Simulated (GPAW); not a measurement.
# Core-hole calculation of the N K edge in wurtzite (GaN)₁₋ₓ(InN)ₓ at x = 0.875, part 2 of 3

What does the N K edge look like in wurtzite (GaN)₁₋ₓ(InN)ₓ at x = 0.875?

GPAW 26.7.0; X-ray absorption from dipole matrix elements to empty bands, plane-wave PAW PBE.

So far. Step 3 (The field without a hole): The mesh shows no gap, so the system is treated as a metal and the core electron is put at the Fermi level (neutral cell).

## Step 5: Spectrum with XCH, N atom 2

The holes are 5.6 Å apart. In GPAW the data set carries the hole's charge, so charge=0 means a charged cell and charge=-1 a neutral one. The excited electron is kept in the cell, where it fills the lowest empty states and screens the hole. After the field has converged, empty bands are computed with the density fixed and the dipole matrix elements are summed.

The absorber has 1 Ga at 1.99 Å and 3 In at 2.16 Å (distorted tetrahedral).

The input, xas.py:

```python
import numpy as np
from ase import Atoms
from ase.parallel import parprint, paropen
from gpaw import GPAW, PW, FermiDirac, Mixer, MixerDif, setup_paths
from gpaw.test import gen
setup_paths.insert(0, '.')
gen('N', name='fch1s', xcname='PBE', corehole=(1, 0, 1), write_xml=True)
from gpaw.mpi import world
world.barrier()

atoms = Atoms('GaNInNInNInNInNInNInNInN',
    cell=[[7.001, 0, 0],
     [0, 6.063044, 0],
     [0, 0, 5.63825]],
    scaled_positions=[[0.9997284, 0.9990215, 0.9995396],
     [0.0003067, 0.3090445, 0.1161327],
     [0.0002103, 0.3249631, 0.4995265],
     [0.9998556, 0.9993281, 0.6479661],
     [0.2440209, 0.5002929, 0.9998946],
     [0.233949, 0.842305, 0.1143862],
     [0.2441918, 0.836172, 0.4996345],
     [0.2475558, 0.5010083, 0.6175916],
     [0.4996079, 0.9998451, 0.000739],
     [0.5002475, 0.3389212, 0.117217],
     [0.5001167, 0.3349792, 0.5002053],
     [0.4997168, 0.9984983, 0.6173629],
     [0.7565344, 0.5002241, 0.9998697],
     [0.7653077, 0.8425198, 0.1143195],
     [0.7549445, 0.8362435, 0.499604],
     [0.7526519, 0.5009678, 0.6175755]],
    pbc=True)
atoms.calc = calc = GPAW(legacy_gpaw=True, mode=PW(500, force_complex_dtype=True), xc='PBE', setups={1: 'fch1s'},
    kpts={'size': (3, 3, 3), 'gamma': True}, occupations=FermiDirac(0.1),
    charge=-1, mixer=Mixer(0.1, 5, 50), maxiter=150,
    convergence={'density': 0.0001, 'eigenstates': 1e-6}, txt='scf.txt')
energy = atoms.get_potential_energy() + calc.get_reference_energy()
ef = calc.get_fermi_level()
out = dict(energy=energy, fermi=ef, forces=atoms.get_forces().tolist())
parprint(f'all-electron energy {energy:.4f} eV, Fermi level {ef:.4f} eV')
ev = np.array([[calc.get_eigenvalues(k, s) for k in range(len(calc.get_ibz_k_points()))] for s in range(calc.get_number_of_spins())])
out['homo'], out['lumo'], out['counts'] = ev[ev < ef].max(), ev[ev > ef].min(), sorted(set((ev < ef).sum((0, 2)).tolist()))
out['filled'] = (ev[:, 0] < ef).sum(1).tolist()

from ase.units import Ha
from gpaw.xas import dipole_matrix_elements
nb = int(calc.get_number_of_electrons() / 2) + 124
top, nb = nb, nb + 8 + nb // 12
nscf = calc.fixed_density(kpts={'size': (4, 4, 4), 'gamma': True}, nbands=nb,
    convergence={'bands': top, 'eigenstates': 5e-3}, maxiter=60, txt='nscf.txt')
cell = atoms.cell.array
ops = [cell.T @ U.T @ np.linalg.inv(cell.T) for U in nscf.wfs.kd.symmetry.op_scc]
E = np.arange(-6, 30, 0.1)
fwhm = np.interp(E, [4, 25], [0.9, 3.5])
Y, X, zero, highest = 0, 0, 1e9, 1e9
for spin in range(nscf.get_number_of_spins()):
    wfs = nscf.wfs
    mine = wfs.bd.get_slice()  # this rank's bands
    A = dipole_matrix_elements(wfs.setups[1])
    eps = np.zeros((wfs.kd.nibzkpts, nb))
    d = np.zeros((3, A.shape[1], wfs.kd.nibzkpts, nb), complex)
    for kpt in wfs.kpt_u:
        if kpt.s == spin and 1 in kpt.P_ani:
            eps[kpt.k, mine] = kpt.eps_n * Ha
            d[:, :, kpt.k, mine] = (kpt.weight * wfs.nspins / 2) ** 0.5 * np.inner(A, kpt.P_ani[1])
    world.sum(eps)
    world.sum(d)
    T = np.einsum('amkn,bmkn->abkn', d, d.conj()).real
    T = sum(np.einsum('ai,ijkn,bj->abkn', R, T, R) for R in ops) / len(ops)
    empty = eps > ef
    zero, highest = min(zero, eps[empty].min()), min(highest, eps[:, top - 1].min())
    lines = [(eps, T, empty)] if spin == 0 else lines + [(eps, T, empty)]
for eps, T, empty in lines:
    f = np.einsum('aakn->akn', T).reshape(3, -1)
    x = eps.ravel() - zero
    w = np.interp(x, E, fwhm) / 2.35482
    g = np.exp(-0.5 * ((E[:, None] - x) / w) ** 2) / (w * (2 * np.pi) ** 0.5)
    Y = Y + (f * empty.ravel()) @ g.T
    X = X + (f * ~empty.ravel()) @ g.T
out.update(E=E.round(2).tolist(), xas=Y.tolist(), xes=X.tolist(), zero=zero, valid=highest - zero, nk=len(eps), nb=nb)
for i in range(0, len(E), 10):
    parprint(f'{E[i]:7.2f}', *(f'{v:10.3e}' for v in Y[:, i]))
import json
with paropen('out.json', 'w') as f:
    json.dump(out, f)
```

Run with:

```sh
> OMP_NUM_THREADS=1 mpirun -n 4 gpaw python xas.py
```

Numbers of over 12 decimals in the logs are rounded to 6 here.

Log:

```text
Input parameters:
  charge: -1
  convergence: {density: 0.0001,
                eigenstates: 1e-06}
  kpts: {gamma: True,
         size: (3, 3, 3)}
  maxiter: 150
  mixer: {backend: pulay,
          beta: 0.1,
          method: separate,
          nmaxold: 5,
          weight: 50}
  mode: {ecut: 500.0,
         force_complex_dtype: True,
         name: pw}
  occupations: {fixmagmom: False,
                name: fermi-dirac,
                width: 0.1}
  setups: {1: fch1s}
  xc: PBE

Initialize ...

[... PAW data sets ...]

Reference energy: -1184146.122565  # eV

Spin-paired calculation

[... convergence settings ...]
Symmetries present (total): 1
  [... symmetry matrices ...]

27 k-points: 3 x 3 x 3 Monkhorst-Pack grid
14 k-points in the irreducible part of the Brillouin zone
       k-points in crystal coordinates                weights
   0:     0.00000000    0.00000000    0.00000000          1/27
   1:     0.00000000    0.00000000    0.33333333          2/27
   2:     0.00000000    0.33333333   -0.33333333          2/27
   3:     0.00000000    0.33333333    0.00000000          2/27
   4:     0.00000000    0.33333333    0.33333333          2/27
   5:     0.33333333   -0.33333333   -0.33333333          2/27
   6:     0.33333333   -0.33333333    0.00000000          2/27
   7:     0.33333333   -0.33333333    0.33333333          2/27
   8:     0.33333333    0.00000000   -0.33333333          2/27
   9:     0.33333333    0.00000000    0.00000000          2/27
          ...
  13:     0.33333333    0.33333333    0.33333333          2/27

Wave functions: Plane wave expansion
  Cutoff energy: 500.000 eV
  Number of coefficients (min, max): 6050, 6093
  Pulay-stress correction: 0.000000 eV/Ang^3 (de/decut=0.000000)
  Using FFTW library
  Wavefunction extrapolation:
    Improved wavefunction reuse through dual PAW basis

Occupation numbers: Fermi-Dirac:
  width: 0.1000  # eV

Eigensolver
   Davidson(niter=2)

Densities:
  Coarse grid: 40*32*30 grid
  Fine grid: 80*64*60 grid
  Total Charge: 0.000000

Density mixing:
  Method: separate
  Backend: pulay
  Linear mixing parameter: 0.1
  old densities: 5
  Width of damping distribution: 1.1
  Damping of long wavelength oscillations: 50

[... Hamiltonian set-up ...]
Number of atoms: 16
Number of atomic orbitals: 99
Number of bands in calculation: 85
Number of valence electrons: 135
Bands to converge: occupied

... initialized

Initializing position-dependent things.

Density initialized from atomic densities
Creating initial wave functions:
  85 bands from LCAO basis set

     .----------------Ga
    /|                |
   / | In       In    N
  /  |       N        |
 *   |  In       In   |
 |   | N        N     |
 |In |     In         |
 |   .--N----In--N----.
 |  /                /
 |N/       N        /
 |/                /
 *----------------*

Atomic positions and initial magnetic moments

Positions:
   0 Ga     6.999099    6.057111    5.635654    ( 0.0000,  0.0000,  0.0000)
   1 N      0.002147    1.873750    0.654785    ( 0.0000,  0.0000,  0.0000)
   2 In     0.001472    1.970266    2.816455    ( 0.0000,  0.0000,  0.0000)
   3 N      6.999989    6.058970    3.653395    ( 0.0000,  0.0000,  0.0000)
   4 In     1.708390    3.033298    5.637656    ( 0.0000,  0.0000,  0.0000)
   5 N      1.637877    5.106932    0.644938    ( 0.0000,  0.0000,  0.0000)
   6 In     1.709587    5.069748    2.817064    ( 0.0000,  0.0000,  0.0000)
[...]
13 N      5.357919    5.108235    0.644562    ( 0.0000,  0.0000,  0.0000)
  14 In     5.285366    5.070181    2.816892    ( 0.0000,  0.0000,  0.0000)
  15 N      5.269316    3.037390    3.482045    ( 0.0000,  0.0000,  0.0000)

Unit cell:
           periodic     x           y           z      points  spacing
  1. axis:    yes    7.001000    0.000000    0.000000    40     0.1750
  2. axis:    yes    0.000000    6.063044    0.000000    32     0.1895
  3. axis:    yes    0.000000    0.000000    5.638250    30     0.1879

  Lengths:   7.001000   6.063044   5.638250
  Angles:   90.000000  90.000000  90.000000

Effective grid spacing dv^(1/3) = 0.1840

iter:   1  -121.766094
iter:   2  -110.986760   -1.03  -0.89
iter:   3   -99.969006   -0.45  -1.00
iter:   4   -99.918726   -2.01  -1.37
iter:   5  -100.166019   -1.82  -1.40
iter:   6   -99.629341   -1.55  -1.83
iter:   7   -99.529116   -2.67  -2.07
iter:   8   -99.521594   -3.37  -2.48
iter:   9   -99.517943c  -4.00  -2.55
iter:  10   -99.518420c  -3.83  -2.89
iter:  11   -99.517483c  -4.94  -3.13
iter:  12   -99.517493c  -5.95  -3.35
iter:  13   -99.517533c  -5.60  -3.42
iter:  14   -99.517528c  -6.10c -3.87
iter:  15   -99.517528c  -6.61c -4.01c

Converged after 15 iterations.

Dipole moment: (-0.117966, 6.876393, -6.156139) |e|*Ang

Energy contributions relative to reference atoms: (reference = -1184146.122565)

Kinetic:       +221.970760
Potential:     -198.778055
External:        +0.000000
XC:            -122.688964
Entropy (-ST):   -0.056444
Local:           +0.006953
SIC:             +0.000000
--------------------------
Free energy:    -99.545750
Extrapolated:   -99.517528

Showing only first 2 kpts
 Kpt  Band  Eigenvalues  Occupancy
  0    65      6.38846    2.00000
  0    66      6.50500    2.00000
  0    67      6.53924    2.00000
  0    68      9.29404    0.00418

  1    65      6.35115    2.00000
  1    66      6.37364    2.00000
  1    67      8.10701    1.99335
[...]
Fermi level: 8.67727

No gap
No difference between direct/indirect transitions

Forces in eV/Ang:
  0 Ga   -0.00268   -1.19152   -0.30530
  1 N    -0.00512   -0.43156   -0.09769
  2 In   -0.01093    0.11803    0.88118
  3 N    -0.02019    0.36983    0.12535
  4 In    0.80403    0.58923   -0.31533
  5 N    -0.36904    0.24577    0.00800
  6 In    0.21724    0.06868    0.03965
[...]
13 N     0.38253    0.23469    0.00781
 14 In   -0.18045    0.06851    0.04394
 15 N     0.24486   -0.18750   -0.02224
Scalar-relativistic atomic PBE calculation for N (Nitrogen, Z=7)
Core hole in 1s state (1s occupation: 1.0)
300 radial gridpoints.
|------------------------------------------------|
|------------------------------------------------|
[... the atom generator's iteration count ...]

Energy contributions:
-------------------------
Kinetic:      +38.893141
XC:            -4.740592
Potential:    -73.160590
-------------------------
Total:        -39.008042

state      eigenvalue         ekin         rmax
-----------------------------------------------
1s^1.0 :   -16.784323    23.680985        0.144
2s^2.0 :    -1.344151     3.188451        0.910
2p^3.0 :    -0.921356     2.945085        0.787
-----------------------------------------------
(units: Bohr and Hartree)

Generating PAW setup
Kinetic energy of the core from tauc = 23.696066
Cutoffs:
rc(s)=1.140
rc(p)=1.000
rc(d)=1.090
rc(vbar)=1.120
rc(comp)=1.090
rc(nct)=1.140

Kinetic energy of the core states: 23.680985
Charge: 1.0
Core electrons: 1.0
Valence electrons: 5.0
Pseudo-core charge: 0.003697
Shape function alpha=8.417
Pseudo-electron charge 4.916039
state    eigenvalue         norm
--------------------------------
2s(2) :    -1.344151     1.101188
*s    :    -0.344151
2p(3) :    -0.921356     0.903322
*p    :     0.078644
*d    :     0.000000
--------------------------------

Diagonalizing with gridspacing h=0.050

state   all-electron     PAW
-------------------------------
2s:      -1.344151    -1.345632
2p:      -0.921356    -0.925433
*d:                   -0.065555
*f:                   -0.013847
-------------------------------
all-electron energy -1184245.6401 eV, Fermi level 8.6773 eV
[...]
27.00  7.606e-05  5.115e-05  7.367e-05
  28.00  7.461e-05  4.794e-05  7.852e-05
  29.00  7.352e-05  4.837e-05  8.138e-05
```

Run time: 4.5 min. Hardware: 4 MPI ranks of Arm Neoverse V1, shared host; peak memory 0.7 GiB; 18 min of CPU time.

The N K spectrum, N atom 2, excited-electron core hole (neutral cell) (energy from the lowest empty level; intensity scaled to a mean of 1 over the first 20 eV):

| E (eV) | isotropic | ε ∥ x | ε ∥ y | ε ∥ z |
| --- | --- | --- | --- | --- |
| -2.0 | 0.00 | 0.00 | 0.00 | 0.00 |
| -1.5 | 0.00 | 0.00 | 0.00 | 0.00 |
| -1.0 | 0.00 | 0.00 | 0.00 | 0.00 |
| -0.5 | 0.06 | 0.09 | 0.06 | 0.04 |
| 0.0 | 0.37 | 0.44 | 0.38 | 0.28 |
| 0.5 | 0.91 | 0.88 | 0.89 | 0.97 |
| 1.0 | 1.40 | 1.37 | 1.22 | 1.60 |
| 1.5 | 1.48 | 1.59 | 1.28 | 1.57 |
| 2.0 | 1.70 | 1.82 | 1.28 | 2.01 |
| 2.5 | 1.91 | 1.84 | 1.50 | 2.40 |
| 3.0 | 2.34 | 2.52 | 2.31 | 2.19 |
| 3.5 | 3.13 | 3.33 | 3.86 | 2.20 |
| 4.0 | 2.99 | 2.48 | 4.21 | 2.27 |
| 4.5 | 1.95 | 1.42 | 2.52 | 1.91 |
| 5.0 | 1.07 | 0.80 | 1.16 | 1.24 |
| 5.5 | 1.01 | 0.74 | 0.88 | 1.43 |
| 6.0 | 1.16 | 0.90 | 0.88 | 1.70 |
| 6.5 | 0.98 | 0.94 | 0.78 | 1.24 |
| 7.0 | 0.86 | 0.95 | 0.83 | 0.81 |
| 7.5 | 0.88 | 1.02 | 1.02 | 0.62 |
| 8.0 | 0.89 | 1.05 | 1.12 | 0.50 |
| 8.5 | 0.86 | 1.01 | 1.13 | 0.45 |
| 9.0 | 0.77 | 0.92 | 0.97 | 0.43 |
| 9.5 | 0.63 | 0.76 | 0.68 | 0.45 |
| 10.0 | 0.51 | 0.58 | 0.45 | 0.51 |
| 10.5 | 0.45 | 0.44 | 0.34 | 0.56 |
| 11.0 | 0.40 | 0.35 | 0.29 | 0.55 |
| 11.5 | 0.35 | 0.28 | 0.26 | 0.52 |
| 12.0 | 0.34 | 0.25 | 0.26 | 0.50 |
| 12.5 | 0.35 | 0.26 | 0.29 | 0.49 |
| 13.0 | 0.39 | 0.30 | 0.36 | 0.50 |
| 13.5 | 0.44 | 0.35 | 0.45 | 0.53 |
| 14.0 | 0.50 | 0.39 | 0.52 | 0.58 |
| 14.5 | 0.55 | 0.43 | 0.58 | 0.64 |
| 15.0 | 0.59 | 0.47 | 0.62 | 0.69 |
| 15.5 | 0.63 | 0.53 | 0.66 | 0.71 |
| 16.0 | 0.67 | 0.59 | 0.73 | 0.69 |
| 16.5 | 0.70 | 0.65 | 0.82 | 0.63 |
| 17.0 | 0.75 | 0.73 | 0.95 | 0.58 |
| 17.5 | 0.81 | 0.81 | 1.09 | 0.54 |
| 18.0 | 0.88 | 0.91 | 1.19 | 0.55 |
| 18.5 | 0.95 | 1.00 | 1.25 | 0.59 |
| 19.0 | 0.99 | 1.06 | 1.25 | 0.67 |
| 19.5 | 1.02 | 1.08 | 1.20 | 0.78 |
| 20.0 | 1.03 | 1.05 | 1.12 | 0.91 |
| 20.5 | 1.02 | 1.00 | 1.04 | 1.03 |
| 21.0 | 1.00 | 0.93 | 0.97 | 1.11 |
| 21.5 | 0.96 | 0.86 | 0.90 | 1.12 |
| 22.0 | 0.91 | 0.80 | 0.85 | 1.07 |
| 22.5 | 0.84 | 0.75 | 0.80 | 0.97 |
| 23.0 | 0.78 | 0.71 | 0.75 | 0.86 |
| 23.5 | 0.72 | 0.68 | 0.71 | 0.76 |
| 24.0 | 0.67 | 0.66 | 0.67 | 0.67 |
| 24.5 | 0.63 | 0.65 | 0.63 | 0.62 |
| 25.0 | 0.60 | 0.64 | 0.58 | 0.58 |
| 25.5 | 0.58 | 0.63 | 0.53 | 0.57 |
| 26.0 | 0.56 | 0.63 | 0.49 | 0.57 |
| 26.5 | 0.55 | 0.62 | 0.45 | 0.58 |
| 27.0 | 0.55 | 0.62 | 0.42 | 0.60 |
| 27.5 | 0.54 | 0.61 | 0.40 | 0.62 |

Main maxima below 24 eV (height): 3.7 eV (3.23), 6.0 eV (1.16) and 20.1 eV (1.03). A K edge sees empty p states on the absorber.

The total-energy difference is 404.97 eV. One term is added: -7.82 eV, since the hole is spin-paired here and a spin-polarised one costs that much less in the free atom (computed apart). The photon energy is then 397.15 eV. The functional leaves an error of a few eV in such absolute values.

## Step 6: Cell without a hole, the energy reference

The absorbing element, whose data set is made anew, changes for the next run, so it gets a reference energy of its own.

The input, scf.py:

```python
import numpy as np
from ase import Atoms
from ase.parallel import parprint, paropen
from gpaw import GPAW, PW, FermiDirac, Mixer, MixerDif, setup_paths
from gpaw.test import gen
setup_paths.insert(0, '.')
gen('Ga', name='nch1s', xcname='PBE', corehole=(1, 0, 0), write_xml=True)
from gpaw.mpi import world
world.barrier()

atoms = Atoms('GaNInNInNInNInNInNInNInN',
    cell=[[7.001, 0, 0],
     [0, 6.063044, 0],
     [0, 0, 5.63825]],
    scaled_positions=[[0.9997284, 0.9990215, 0.9995396],
     [0.0003067, 0.3090445, 0.1161327],
     [0.0002103, 0.3249631, 0.4995265],
     [0.9998556, 0.9993281, 0.6479661],
     [0.2440209, 0.5002929, 0.9998946],
     [0.233949, 0.842305, 0.1143862],
     [0.2441918, 0.836172, 0.4996345],
     [0.2475558, 0.5010083, 0.6175916],
     [0.4996079, 0.9998451, 0.000739],
     [0.5002475, 0.3389212, 0.117217],
     [0.5001167, 0.3349792, 0.5002053],
     [0.4997168, 0.9984983, 0.6173629],
     [0.7565344, 0.5002241, 0.9998697],
     [0.7653077, 0.8425198, 0.1143195],
     [0.7549445, 0.8362435, 0.499604],
     [0.7526519, 0.5009678, 0.6175755]],
    pbc=True)
atoms.calc = calc = GPAW(legacy_gpaw=True, mode=PW(500, force_complex_dtype=True), xc='PBE', setups={0: 'nch1s'},
    kpts={'size': (3, 3, 3), 'gamma': True}, occupations=FermiDirac(0.1),
    charge=0, mixer=Mixer(0.1, 5, 50), maxiter=150,
    convergence={'density': 0.0001, 'eigenstates': 1e-6}, txt='scf.txt')
energy = atoms.get_potential_energy() + calc.get_reference_energy()
ef = calc.get_fermi_level()
out = dict(energy=energy, fermi=ef, forces=atoms.get_forces().tolist())
parprint(f'all-electron energy {energy:.4f} eV, Fermi level {ef:.4f} eV')
ev = np.array([[calc.get_eigenvalues(k, s) for k in range(len(calc.get_ibz_k_points()))] for s in range(calc.get_number_of_spins())])
out['homo'], out['lumo'], out['counts'] = ev[ev < ef].max(), ev[ev > ef].min(), sorted(set((ev < ef).sum((0, 2)).tolist()))
out['filled'] = (ev[:, 0] < ef).sum(1).tolist()
import json
with paropen('out.json', 'w') as f:
    json.dump(out, f)
```

Run with:

```sh
> OMP_NUM_THREADS=1 mpirun -n 4 gpaw python scf.py
```

Log:

```text
Input parameters:
  convergence: {density: 0.0001,
                eigenstates: 1e-06}
  kpts: {gamma: True,
         size: (3, 3, 3)}
  maxiter: 150
  mixer: {backend: pulay,
          beta: 0.1,
          method: separate,
          nmaxold: 5,
          weight: 50}
  mode: {ecut: 500.0,
         force_complex_dtype: True,
         name: pw}
  occupations: {fixmagmom: False,
                name: fermi-dirac,
[...]
4s(2) :    -0.328732     1.135119
*s    :     0.671268
4p(1) :    -0.094810     1.011555
*p    :     0.905190
*d    :     0.000000
--------------------------------

Diagonalizing with gridspacing h=0.050

state   all-electron     PAW
-------------------------------
4s:      -0.328732    -0.328886
4p:      -0.094810    -0.094897
*d:                    0.028969
*f:                    0.063419
-------------------------------
all-electron energy -1184650.6088 eV, Fermi level 6.7044 eV
[key lines of the parts left out:]
Converged after 13 iterations.
Dipole moment: (-0.097701, 7.061086, -6.210002) |e|*Ang
Free energy:    -84.239735
Fermi level: 6.70437
```

Elapsed: 54 s, on 4 MPI ranks; peak memory 0.35 GiB.

Reference energy: -1184650.609 eV with the cores included.

[end of part 2 of 3]

[Banner, clock and machine lines of the logs are left out without a mark of their own.]

[Logs are printed without paths, hosts, clocks, repeated set-up lines and the standing remarks that a program may print on its own settings, such as how far it seeks lower states.]

[Hosts, paths, dates, database ids (printed as entryN), source tags and the programs' standing remarks are cut or masked in the printed files.]

[Lists of maxima count a maximum above −3 eV only where it reaches 4 % of the highest in the window and stands out from its surroundings by 2 % of it (1.5 % where it reaches 55 %); shoulders and weaker maxima are passed over, and of the rest the first, up to two pre-edge ones and the few strongest are named.]
